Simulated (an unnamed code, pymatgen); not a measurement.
# An unknown phase: cell and symmetry from its lines

A single-phase powder gives the lines below with Cu Kα (mean) X-rays, λ = 1.54184 Å. It contains Sr, Mn, Si and H.

The pattern is calculated, not measured: kinematic powder X-ray diffraction, neutral independent atoms without anomalous dispersion, Lorentz-polarisation factor of an unpolarised beam without monochromator (pymatgen; no thermal factor). In this Laue class inequivalent planes fall at the same angle; a line is named by one strong member, which may differ between radiations. Listed are lines of intensity 2 or more between 5° and 55°.

2θ in degrees (relative intensity): 24.314 (13), 30.638 (100), 37.210 (16), 42.785 (34), 44.950 (6.5), 53.536 (20)

Find the lattice, the cell and the symmetry.

The lines index on hexagonal axes, where 1/d² = 4(h² + hk + k²)/(3a²) + l²/c². Least squares over the listed lines gives 4/(3a²) = 0.074621 and 1/c² = 0.042818 Å⁻².

| 2θ (°) | 1/d² obs | hkl | 1/d² calc |
| --- | --- | --- | --- |
| 24.314 | 0.07462 | 100 | 0.07462 |
| 30.638 | 0.11744 | 101 | 0.11744 |
| 37.210 | 0.17127 | 002 | 0.17127 |
| 42.785 | 0.22386 | 110 | 0.22386 |
| 44.950 | 0.24589 | 012 | 0.24589 |
| 53.536 | 0.34130 | 201 | 0.34130 |

Cell: a = 4.2271 Å, c = 4.8327 Å; volume 74.8 Å³.

In the true structure no condition holds for general hkl: the lattice is primitive. The space group sets no further condition on zones or rows. Absences alone leave P3, P-3, P312, P321, P3m1, P31m, P-31m, P-3m1, P6, P-6, P6/m, P622, P6mm, P-6m2, P-62m and P6/mmm; intensities must choose among them. Among the listed lines only 100 and 002 break -h+k+l=3n, so the primitive lattice rests on few lines. The listed lines don't settle it: they also obey conditions that the true group lacks (for one, hhl: l=2n), since the lines that break them are weak, overlapped or out of range. Groups such as P31c, P-31c, P6_3mc, P-62c, P6_3/mmc, P6_3, P6_3/m and P6_322, each with conditions of its own, can't be excluded from this list.

The lines alone don't give the cell's content. In the model, 1 formula unit of SrMnSiH fills the cell, 18.7 Å³ a site, density 3.81 g/cm³.

The pattern was computed from this structure, SrMnSiH, P3m1 (no. 156):

| site | atom | x | y | z |
| --- | --- | --- | --- | --- |
| 1a | Sr | 0 | 0 | 0.9981 |
| 1c | Mn | 2/3 | 1/3 | 0.4745 |
| 1b | Si | 1/3 | 2/3 | 0.5248 |
| 1c | H | 2/3 | 1/3 | 0.1233 |

A made-up structure: cell and coordinates come from a PBE relaxation of a made-up starting structure.

Run times and hardware (SrMnSiH), all on 4 threads of Intel Xeon Platinum 8581C at 2.10GHz (Emerald Rapids), shared host:

| program | run | level | atoms | k-mesh | cutoff | wall time |
| --- | --- | --- | --- | --- | --- | --- |
| pymatgen | X-ray powder pattern | – | – | – | – | 1.4 s |
| unnamed code | cell relaxation | PBE, spin-polarised | 4 | 8×8×6 | 420 eV | 24 s |

[A formula made up here can match a known compound.]
